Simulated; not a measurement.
## One crystal, many levels of theory: SiO (puckered monolayer (GeS type))

Wanted: a ladder of band gaps for SiO (puckered monolayer (GeS type)), cheapest first.

Calculated with an electronic-structure code; density functionals, hybrids and G0W0, plane waves, PAW.

This is a report of a sequence of runs, with most program output left out.

In doubt: masses and optical values from hybrid runs of this build are listed as unsure (step 6), which bears on the screening that GW takes from such a start.

## Step 1: Set-up

The cell holds 4 atoms: 2 Si and 2 O. Cell: a = 4.509 Å, b = 2.686 Å, c = 27.400 Å, α = 90.0°, β = 90.0°, γ = 90.0°. Vacuum lies along c.

The structure was relaxed with PBE. The runs that relaxed it are not among those shown. The Coulomb interaction is cut off across the vacuum.

## Step 2: PBE on the 4×8×1 mesh

The cheap functional maps the bands first; the places of the edges decide which points the dearer methods must see.

This step: DFT, PBE, plane waves, PAW; PAW set soft_1.

input.yaml

```yaml
crystal:
  lattice:
    - [4.5089660309, 0.0, 0.0]
    - [0.0, 2.6859207781, 0.0]
    - [0.0, 0.0, 27.4]
  atoms:
    - { symbol: Si, position: [0.1910117887, 0.0, 0.5381102152] }
    - { symbol: O, position: [0.4089882113, 0.5, 0.510104564] }
    - { symbol: Si, position: [0.6910117887, 0.5, 0.4618897848] }
    - { symbol: O, position: [-0.0910117887, 0.0, 0.489895436] }
  periodic: [true, true, false]
kpoints:
  mp_grid: { grid: [4, 8, 1] }
  band_path:
    path: [[0, 0, 0], [0.5, 0, 0], [0.5, 0.5, 0], [0, 0.5, 0], [0, 0, 0]]
    npoints: 10
hamiltonian:
  xc: pbe
  pseudopotentials: { kind: paw, paw: { folder: soft_1 } }
scf:
  occupations: { method: fermi_dirac, width: 0.02 }
  n_extra_bands: 5
output:
  eigenvalues: true
  write_density: true
  write_potential: true
  elf: true
  volumetric_format: npy
```

Started as:

```bash
$ dft run input.yaml --threads 4 --pin off --max-ram 17510MiB --backend cpu --events-out ev --progress --plain --runs-dir out
```

Run time: 5.7 s. Hardware: 4 threads of Arm Neoverse V1, shared host; peak memory 0.5 GiB.

This step gave:

| Quantity | Value |
| --- | --- |
| filled bands | 10 |
| gap | 1.407 eV |
| valence top at | k = (0.000, 0.450, 0.000) |
| conduction bottom at | Y |
| least direct gap | 1.427 eV |
| cell height | 27.4 Å |
| thickness between outer atoms | 2.088 Å |
| ionisation potential (top face) | 5.420 eV |
| electron affinity (top face) | 4.013 eV |

The gap is indirect, with the least direct gap 0.020 eV higher.

## Step 3: HSE06 on the 4×6×1 mesh

The screened hybrid is the usual rung above semilocal functionals: a quarter of exact exchange, cut off beyond a few ångström.

This step: DFT, HSE06, plane waves, PAW; PAW set soft_1.

input.yaml

```yaml
crystal:
  lattice:
    - [4.5089660309, 0.0, 0.0]
    - [0.0, 2.6859207781, 0.0]
    - [0.0, 0.0, 27.4]
  atoms:
    - { symbol: Si, position: [0.1910117887, 0.0, 0.5381102152] }
    - { symbol: O, position: [0.4089882113, 0.5, 0.510104564] }
    - { symbol: Si, position: [0.6910117887, 0.5, 0.4618897848] }
    - { symbol: O, position: [-0.0910117887, 0.0, 0.489895436] }
  periodic: [true, true, false]
kpoints:
  mp_grid: { grid: [4, 6, 1] }
  band_path:
    path:
      - [0.0, 0.0, 0.0]
      - [0.5, 0.0, 0.0]
      - [0.5, 0.5, 0.0]
      - [0.0, 0.5, 0.0]
      - [0.0, 0.45, 0.0]
    npoints: 1
hamiltonian:
  xc: hse06
  pseudopotentials: { kind: paw, paw: { folder: soft_1 } }
scf:
  occupations: { method: fixed }
  n_extra_bands: 5
  convergence: { dr2_threshold: 1.0e-10 }
output:
  eigenvalues: true
```

The job ended after 1.7 min (4 threads; peak memory 5.2 GiB).

This step gave:

```
gap                             : 2.038 eV
valence top at                  : k = (0.000, 0.450, 0.000)
conduction bottom at            : Y
least direct gap                : 2.067 eV
cell height                     : 27.4 Å
thickness between outer atoms   : 2.088 Å
ionisation potential (top face) : 5.870 eV
electron affinity (top face)    : 3.832 eV
exact-exchange fraction         : 0.25
```

The gap stands +0.63 eV against PBE.

## Step 4: PBE0 on the 4×6×1 mesh

PBE0 keeps its quarter of exact exchange at all distances, which suits crystals with ε∞ near 4 best.

This step: DFT, PBE0, plane waves, PAW; PAW set soft_1.

input.yaml, as its differences from that of step 3:

```diff
@@ -22,3 +22,3 @@
 hamiltonian:
-  xc: hse06
+  xc: pbe0
   pseudopotentials: { kind: paw, paw: { folder: soft_1 } }
@@ -27,3 +27,2 @@
   n_extra_bands: 5
-  convergence: { dr2_threshold: 1.0e-10 }
 output:
```

Wall time 98 s (4 threads); peak memory 5.2 GiB.

This step gave:

| Item | Value |
| --- | --- |
| gap | 2.709 eV |
| valence top at | k = (0.000, 0.450, 0.000) |
| conduction bottom at | Y |
| least direct gap | 2.725 eV |
| ionisation potential (top face) | 6.217 eV |
| electron affinity (top face) | 3.507 eV |

The gap stands +1.30 eV against PBE.

## Step 5: G0W0@PBE, 4×6×1 mesh, 643 empty bands, screening to 90 eV, PAW set soft_1 files

G0W0 replaces the xc potential by the self-energy, built once from these orbitals. Only a window of levels is corrected, while the sums run over the empty bands that the input names. This step takes PAW set soft_1 files.

This step: G0W0 on PBE, plane waves, PAW; PAW set soft_1.

input.yaml

```yaml
crystal:
  lattice:
    - [4.5089660309, 0.0, 0.0]
    - [0.0, 2.6859207781, 0.0]
    - [0.0, 0.0, 27.4]
  atoms:
    - { symbol: Si, position: [0.1910117887, 0.0, 0.5381102152] }
    - { symbol: O, position: [0.4089882113, 0.5, 0.510104564] }
    - { symbol: Si, position: [0.6910117887, 0.5, 0.4618897848] }
    - { symbol: O, position: [-0.0910117887, 0.0, 0.489895436] }
  periodic: [true, true, false]
kpoints:
  mp_grid: { grid: [4, 6, 1] }
hamiltonian:
  xc: pbe
  pseudopotentials: { kind: paw, paw: { folder: soft_1 } }
scf:
  occupations: { method: fixed }
  convergence: { dr2_threshold: 1.0e-10 }
gw:
  n_empty_bands: 643
  ecut_chi: 90.0
  qp_bands: [v2, c2]
  qp_kpoints: band_edges
  screening: { model: contour_deformation }
```

Run time: 11 min. Hardware: 4 threads; peak memory 6.4 GiB; 43 min of CPU time.

Numbers from this step:

| Property | Result |
| --- | --- |
| bands summed | 653 |
| plane waves in the screening matrix | 617 |
| G0W0 gap on the mesh | 2.549 eV |
| k of the valence top | 0, -0.5, 0 |
| k of the conduction bottom | 0, -0.5, 0 |
| starting gap on the mesh | 1.455 eV |
| least direct G0W0 gap on the computed points | 2.549 eV |

The gap on the mesh goes from 1.46 eV to 2.55 eV, a correction of +1.09 eV. Between the two edge states, bare exchange in place of the xc potential would open the gap by 5.34 eV, and correlation takes back 4.25 eV. The start differs from the 1.41 eV found before because this mesh misses an edge.

## Step 6: G0W0@HSE06, 4×6×1 mesh, 299 empty bands, screening to 54 eV, PAW set soft_1 files

The same correction from a different start measures what one shot leaves open. Bands and cutoff are not those of the step before, so part of the change comes from them.

This step: G0W0 on HSE06, plane waves, PAW; PAW set soft_1.

input.yaml, as its differences from that of step 5:

```diff
@@ -14,3 +14,3 @@
 hamiltonian:
-  xc: pbe
+  xc: hse06
   pseudopotentials: { kind: paw, paw: { folder: soft_1 } }
@@ -18,6 +18,5 @@
   occupations: { method: fixed }
-  convergence: { dr2_threshold: 1.0e-10 }
 gw:
-  n_empty_bands: 643
-  ecut_chi: 90.0
+  n_empty_bands: 299
+  ecut_chi: 54.0
   qp_bands: [v2, c2]
```

Wall time 7.7 min (4 threads); peak memory 5.2 GiB; 29 min of CPU time.

This step gave:

- bands summed: 309
- plane waves in the screening matrix: 319
- G0W0 gap on the mesh: 3.114 eV
- k of the valence top: 0, -0.5, 0
- k of the conduction bottom: 0, -0.5, 0
- starting gap on the mesh: 2.094 eV
- least direct G0W0 gap on the computed points: 3.114 eV

Against the run with 4×6×1 mesh, 643 empty bands, screening to 90 eV, PAW set soft_1 files on PBE, the gap moves by +0.56 eV, while the start moved by +0.64 eV.

## Step 7: Gap and cost by level

Times are wall times on 4 threads of Arm Neoverse V1, shared host, good to a factor of about two. G0W0 rows are gaps on the mesh, lowered by the amount that the mesh misses the start's edges, a rough step that assumes the same correction there, and left as they are where G0W0 moved an edge. Each GW time includes its own self-consistent start, and the row with a band path holds that path's cost.

| level | mesh | empty bands, cutoff | gap (eV) | least direct gap (eV) | time |
| --- | --- | --- | --- | --- | --- |
| PBE | 4×8×1 | - | 1.41 | 1.43 | 5.7 s |
| HSE06 | 4×6×1 | - | 2.04 | 2.07 | 1.7 min |
| PBE0 | 4×6×1 | - | 2.71 | 2.72 | 98 s |
| G0W0@PBE | 4×6×1 | 643, 90 eV | 2.50 | - | 11 min |
| G0W0@HSE06 | 4×6×1 | 299, 54 eV | 3.06 | - | 7.7 min |

## Step 8: Results

| Quantity | Value |
| --- | --- |
| PBE | 1.41 eV |
| HSE06 | 2.04 eV |
| PBE0 | 2.71 eV |
| G0W0@PBE | 2.50 eV (653 bands) |
| G0W0@HSE06 | 3.06 eV (309 bands) |
| how G0W0 is read | gap on the mesh, lowered by the amount that the mesh misses the start's edges, a rough step that assumes the same correction there |
| known limits | not at the basis limit; coarse mesh for a sheet |

In words: The lowest rung within 0.25 eV of G0W0@PBE is PBE0 (2.71 eV), though that yardstick moves with the start of G0W0. Of the functionals, PBE0 lies nearest G0W0@PBE (+0.21 eV), at 0.15 times its time. The G0W0 values span 0.56 eV over their starting points, which themselves span 0.63 eV; the highest and lowest are at different counts of bands, so the spread is not like for like. PBE0 lies 0.67 eV above HSE06, from the long-range exchange that HSE06 screens away. The G0W0 rows differ in bands and cutoff, so their differences hold a basis part of either sign. Bands and cutoff are finite, so the gap is not at the basis limit. The miss can reach some tenths of an eV and take either sign; the mesh is an error of its own. The mesh in the plane is coarse for a sheet; gap and any exciton binding can still move on denser ones.

[Paths, hosts, dates, memory and timing lines, banners, echoed tables and standing remarks are left out of the program output.]

[Logs are printed without paths, hosts, clocks, repeated set-up lines and the standing remarks that a program may print on its own settings, such as how far it seeks lower states.]

[Runs of the session that timed out or met a known fault of the program may be left out.]

[Cells called generated may have been cut or substituted from an entry of the Crystallography Open Database or the Materials Project.]

[Hosts, paths, dates, database ids (printed as entryN), source tags and the programs' standing remarks are cut or masked in the printed files.]
